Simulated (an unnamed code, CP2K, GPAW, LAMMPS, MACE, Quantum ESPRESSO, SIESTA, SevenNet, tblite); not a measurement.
# Running liquid 37SiO2-42B2O3-11CaO-11Na2O (mol %) at 2300 K (71 atoms) with GPAW, part 2 of 2

Aim: run liquid 37SiO2-42B2O3-11CaO-11Na2O (mol %) at 2300 K (71 atoms) in GPAW and see how near its forces come to a plane-wave reference.

Program: GPAW 26.7.0; the method stands at each step. Banners, paths, timers and routine set-up lines are dropped from the logs unmarked, and long logs keep their key lines alone; longer cuts are marked.

So far. Step 3 (PBE, LCAO szp(dzp), h 0.18 Å): Against the first run (16 %), the force difference from the reference is 32 %, with 657 basis functions against 971: the smaller basis costs accuracy. Step 4 (PBE, LCAO dzp, h 0.25 Å): Against the first run (16 %), the force difference from the reference is 63 %: the grid matters here.

## (5) LDA, LCAO dzp, h 0.18 Å

Method: Kohn-Sham DFT, LDA, PAW, atomic orbitals (dzp).

Contents of run.py:

```python
import numpy as np
from ase.io import read
from gpaw import GPAW, FermiDirac

atoms = read("structure.xyz")
atoms.calc = GPAW(
    mode="lcao",
    basis="dzp",
    h=0.18,
    xc="LDA",
    kpts={"size": (1, 1, 1), "gamma": True},
    occupations=FermiDirac(0.05),
    maxiter=200,
    symmetry={"point_group": False},
    txt="gpaw.txt",
)
energy = atoms.get_potential_energy(force_consistent=True)
forces = atoms.get_forces()
print(f"energy {energy:.6f} eV")
print("forces (eV/A)")
for i, (a, f) in enumerate(zip(atoms, forces)):
    print(f"{i:4d} {a.symbol:2s} {f[0]:10.5f} {f[1]:10.5f} {f[2]:10.5f}")
print(f"Fermi level {atoms.calc.get_fermi_level():.4f} eV")
for k in range(len(atoms.calc.get_ibz_k_points())):
    for s in range(atoms.calc.get_number_of_spins()):
        e = atoms.calc.get_eigenvalues(kpt=k, spin=s)
        n = np.searchsorted(e, atoms.calc.get_fermi_level())
        print(f"k {k} spin {s} levels about the Fermi level:", np.round(e[max(n - 6, 0):n], 4).tolist(), "|", np.round(e[n:n + 6], 4).tolist())
```

Contents of structure.xyz:

```xyz
71
Lattice="9.48399 0.00000 0.00000 0.00000 9.48399 0.00000 0.00000 0.00000 9.48399" Properties=species:S:1:pos:R:3 pbc="T T T"
[... 71 atom lines left out: the same atoms as in the first run ...]
```

Started as:

```bash
OMP_NUM_THREADS=1 python run.py > output.txt
```

What it wrote:

```text
energy -535.909386 eV
forces (eV/A)
   0 Si    1.89988   -3.62098    1.17830
   1 Si    3.85577   -2.76995   -2.49592
   2 Si    0.55643   -1.87604    5.62396
   3 Si    3.39228    1.64503    1.82541
   4 Si   -1.65168   -0.16303   -0.51001
   5 Si    1.56265   -1.09022   -0.68525
   6 Si    1.81556    3.76913   -4.24489
   7 B    -1.89393    1.02874    2.39647
   8 B    -0.11977    1.49646    2.59757
   9 B     0.91062   -0.03704   -0.78317
  10 B    -2.66672    2.15969   -1.20202
  11 B    -0.99774    1.83413   -0.59008
  12 B    -0.12628    0.97059    4.57692
  13 B     0.21142   -0.41508    0.28787
  14 B     2.35990   -0.49206    4.80917
  15 B    -0.07777   -2.80601   -1.91499
  16 B    -2.92324    1.96371   -0.78632
  17 B    -0.14310    0.92481   -4.30122
  18 B    -4.52626    3.88475   -5.00799
  19 B    -3.83063    0.97980    2.20341
  20 B    -2.52329   -0.92820   -5.12863
  21 B    -1.25820    2.04221    1.46493
  22 B     0.03012    1.47380    2.77247
  23 Ca    1.01201   -0.09303    1.66970
[...]
63 O    -1.32121   -1.34968    3.00424
  64 O    -0.67275    0.15430    0.14257
  65 O     0.30348    0.52437    1.69287
  66 O     2.42140    0.76075   -2.96555
  67 O    -0.22000   -0.44520   -3.14680
  68 O    -1.04098    0.29005   -1.17335
  69 O    -3.30776    3.60401    5.18315
  70 O     3.23049    1.52950   -2.41742
Fermi level 4.2410 eV
k 0 spin 0 levels about the Fermi level: [2.1926, 2.3521, 2.8424, 2.9869, 3.2701, 3.8702] | [4.6118, 5.115, 5.3177, 5.4711, 5.677, 5.927]
```

gpaw.txt:

```text
Input parameters:
  mode=LCAO(),
  basis={'default': 'dzp'},
  h=0.18,
  kpts=MonkhorstPack(size=(1, 1, 1), gamma=True),
  maxiter=200,
  occupations=Occupations(name='fermi-dirac', width=0.05, fixmagmom=False),
  symmetry=Symmetry(point_group=False),
  xc=XC(name='LDA')
Unit cell  # Å
| periodic |        x |        y |        z |  lengths |    angles |
[... lines left out ...]
  Fermi-Dirac:
[... lines left out ...]
convergence criteria:
- Maximum [total energy] change in last 3 cyles: 0.0005 eV / valence electron
[... lines left out ...]
Converged in 11 steps
[... lines left out ...]
  Free energy:    -535.909386
  Extrapolated:   -535.908880
dipole moment: (-57.183636, 22.241431, -8.571133)  # |e|*Ang
Fermi level: 4.241
Eigenvalues  # (at kpt = [0.000, 0.000, 0.000])
| band index |      eig [eV] | occ [0-2] |
|------------|---------------|-----------|
|          0 |       -38.278 |     2.000 |
|        ... |               |           |
|        180 |         2.040 |     2.000 |
|        181 |         2.077 |     2.000 |
[...]
|        195 |         6.235 |     0.000 |
|        ... |               |           |
|        229 |         9.521 |     0.000 |
Gap: 0.742 eV
Transition (v -> c):
  (s=0, k=0, n=187, [0.00, 0.00, 0.00]) -> (s=0, k=0, n=188, [0.00, 0.00, 0.00])
No difference between direct/indirect transitions
```

Compared with the plane-wave run:

```yaml
r_m_s_force_component: 1.953 eV/Å
r_m_s_difference_of_force_components: 203.6 meV/Å
longest_difference_of_force_vectors: 814.9 meV/Å
force_difference_over_r_m_s_force: 10.73 %
slope_of_forces_against_the_reference_s: 1.024
correlation_of_force_components: 0.9948
spacing_of_highest_filled_and_lowest_empty_level: 0.7416 eV
gap_difference: -0.1283 eV
```

Against the first run (16 %), the force difference from the reference is 11 %; another functional landing nearer a PBE reference means that errors partly cancel.

## (6) PBE, LCAO dzp, h 0.18 Å, other mixer settings

Method: Kohn-Sham DFT, PBE, PAW, atomic orbitals (dzp).

run.py: that of step 5 with these lines changed.

```diff
@@ -2,3 +2,4 @@
 from ase.io import read
-from gpaw import GPAW, FermiDirac
+from gpaw import GPAW, FermiDirac, Mixer
+from ase.parallel import parprint as print
 
@@ -9,5 +10,6 @@
     h=0.18,
-    xc="LDA",
+    xc="PBE",
     kpts={"size": (1, 1, 1), "gamma": True},
     occupations=FermiDirac(0.05),
+    mixer=Mixer(0.1, 5, 50),
     maxiter=200,
```

structure.xyz is that of step 5.

Started as:

```bash
OMP_NUM_THREADS=1 mpirun -np 2 gpaw python run.py > output.txt
```

What it wrote:

```text
energy -483.899044 eV
forces (eV/A)
   0 Si    1.89642   -3.74788    1.13165
   1 Si    3.87925   -2.73506   -2.48953
   2 Si    0.45739   -1.95838    5.77193
   3 Si    3.30231    1.73878    1.81313
   4 Si   -1.70500   -0.28634   -0.43358
   5 Si    1.60501   -1.10154   -0.67577
   6 Si    1.84614    3.91741   -4.47481
   7 B    -1.98072    0.91795    2.37303
   8 B    -0.00050    1.33137    2.68386
   9 B     0.93120   -0.06515   -0.77169
  10 B    -2.61457    2.09522   -1.18092
  11 B    -0.98642    1.89891   -0.60636
  12 B    -0.14755    1.05351    4.63033
  13 B     0.19118   -0.44249    0.25760
  14 B     2.34251   -0.43628    4.73793
  15 B    -0.06589   -2.90184   -2.00181
  16 B    -2.96405    1.91942   -0.77078
  17 B    -0.24499    0.91275   -4.14295
  18 B    -4.60221    3.98594   -4.97640
  19 B    -3.87975    0.96696    2.11228
  20 B    -2.58755   -0.89452   -5.15399
  21 B    -1.33848    2.07464    1.42866
  22 B    -0.00746    1.45287    2.77390
  23 Ca    1.14702    0.05616    1.89092
[...]
63 O    -1.28366   -1.47704    3.20824
  64 O    -0.91760    0.51076   -0.01180
  65 O     0.55123    0.49441    2.10981
  66 O     2.61453    1.06934   -2.91909
  67 O    -0.38378   -0.35609   -3.19926
  68 O    -0.79506   -0.05367   -1.02890
  69 O    -3.22332    3.65166    5.46543
  70 O     3.31501    1.74636   -2.29432
Fermi level 4.6435 eV
k 0 spin 0 levels about the Fermi level: [2.5909, 2.728, 3.2358, 3.3785, 3.6756, 4.2654] | [5.0215, 5.5204, 5.774, 5.8846, 6.1404, 6.3577]
```

gpaw.txt:

```text
Input parameters:
  mode=LCAO(),
  basis={'default': 'dzp'},
  h=0.18,
  kpts=MonkhorstPack(size=(1, 1, 1), gamma=True),
  maxiter=200,
  mixer=Pulay(name='pulay', nmaxold=5, beta=0.1, weight=50, sigma=0.015, g_ss=None),
  occupations=Occupations(name='fermi-dirac', width=0.05, fixmagmom=False),
  symmetry=Symmetry(point_group=False),
  xc=XC(name='PBE')
Unit cell  # Å
[... lines left out ...]
  Fermi-Dirac:
[... lines left out ...]
convergence criteria:
- Maximum [total energy] change in last 3 cyles: 0.0005 eV / valence electron
[... lines left out ...]
Converged in 15 steps
[... lines left out ...]
  Coulomb:        -357.008355
  Zero:              8.995456
  External:          0.000000
  Xc:             -512.578627
  Entropy:          -0.000891
  Spinorbit:         0.000000
  ----------------------------
  Free energy:    -483.899044
  Extrapolated:   -483.898599
dipole moment: (-57.000969, 22.253621, -8.591005)  # |e|*Ang
Fermi level: 4.643
Eigenvalues  # (at kpt = [0.000, 0.000, 0.000])
| band index |      eig [eV] | occ [0-2] |
|------------|---------------|-----------|
|          0 |       -38.475 |     2.000 |
|        ... |               |           |
|        180 |         2.417 |     2.000 |
|        181 |         2.438 |     2.000 |
[...]
|        195 |         6.682 |     0.000 |
|        ... |               |           |
|        229 |        10.025 |     0.000 |
Gap: 0.756 eV
Transition (v -> c):
  (s=0, k=0, n=187, [0.00, 0.00, 0.00]) -> (s=0, k=0, n=188, [0.00, 0.00, 0.00])
No difference between direct/indirect transitions
```

Numbers from this run, and their distance from the reference:

- r.m.s. force component: 2.002 eV/Å
- r.m.s. difference of force components: 304.1 meV/Å
- longest difference of force vectors: 1081 meV/Å
- force difference over r.m.s. force: 16.03 %
- slope of forces against the reference's: 1.044
- correlation of force components: 0.9893
- gap (highest filled to lowest empty level): 0.7561 eV
- gap difference: -0.1138 eV
- energy less the same-level run's: 0 meV/atom
- r.m.s. force difference from the same-level run: 3.438 meV/Å

Against the first run (16 %), the force difference from the reference is 16 %: another solver or mixer reaches the same state.

## (7) Side by side

Differences are against the plane-wave reference, forces as r.m.s. over components; share is that over the reference's r.m.s. force, slope the least-squares factor from reference forces to these. Total energies of different programs have different zeros and aren't compared.

```
                                               run  Δ force, r.m.s. (meV/Å)  share (%)  slope  Δ gap (eV)  cores
                                         reference                        -          -      -           -      8
                      GPAW PBE, LCAO dzp, h 0.18 Å                      303       16.0  1.044      -0.113      1
        GPAW PBE, LCAO szp(dzp), h 0.18 Å (coarse)                      600       31.6  1.061      -0.315      1
             GPAW PBE, LCAO dzp, h 0.25 Å (coarse)                     1186       62.5  1.088      -0.116      1
                      GPAW LDA, LCAO dzp, h 0.18 Å                      204       10.7  1.024      -0.128      1
GPAW PBE, LCAO dzp, h 0.18 Å, other mixer settings                      304       16.0  1.044      -0.114      2
```

Rows marked coarse were listed beforehand as settings not expected to be converged; some can still land near the reference.

Within one program, basis, potentials and functional, energies share a zero. Each run against its twin at the usual cutoff or grid and solver:

```
                                               run                twin  Δ energy (meV/atom)  Δ force, r.m.s. (meV/Å)
                      GPAW PBE, LCAO dzp, h 0.25 Å  LCAO dzp, h 0.18 Å                  478                     1093
GPAW PBE, LCAO dzp, h 0.18 Å, other mixer settings  LCAO dzp, h 0.18 Å                    0                     3.44
```

## (8) Summary of results

| Quantity | Value |
| --- | --- |
| nearest in forces | GPAW LDA, LCAO dzp, h 0.18 Å, 11 % |

**Reading.** The PBE runs in local orbitals, coarse settings apart, differ by 16 % in each run; basis, grid and potentials can all enter. Rows with another functional or a dispersion term differ by 11 % (GPAW LDA, LCAO dzp, h 0.18 Å), which mixes the change of model with differences of basis and potentials. Runs with settings chosen to be coarse differ by 32 % (GPAW PBE, LCAO szp(dzp), h 0.18 Å) to 63 % (GPAW PBE, LCAO dzp, h 0.25 Å), their programs' other errors included. At the same functional, gaps differ from the reference's 0.870 eV by between -0.32 and -0.11 eV. The potentials hold different valence shells: 384 electrons in the reference, 376 in GPAW; this bears on differences. The frame stands for 2300 K, but pressures are static and levels are smeared at 580 K. The network of bonds at the start is that of the classical potential that made the cell, and needn't be the one that DFT or experiment would give. The reference's stress is far from hydrostatic: its diagonal is -8.3, -0.2, -6.9 GPa, compression counted positive. The electronic-structure runs sample only Γ, in a cell whose shortest periodic width is 9 Å.

[Also dropped from logs without a mark: logging warnings of Python, and SIESTA's first energy breakdown and zero terms.]

[Logs are printed without paths, hosts, clocks, repeated set-up lines and the standing remarks that a program may print on its own settings, such as how far it seeks lower states.]

[Hosts, paths, dates, database ids (printed as entryN), source tags and the programs' standing remarks are cut or masked in the printed files.]

[This study's Quantum ESPRESSO runs used version 7.5.]
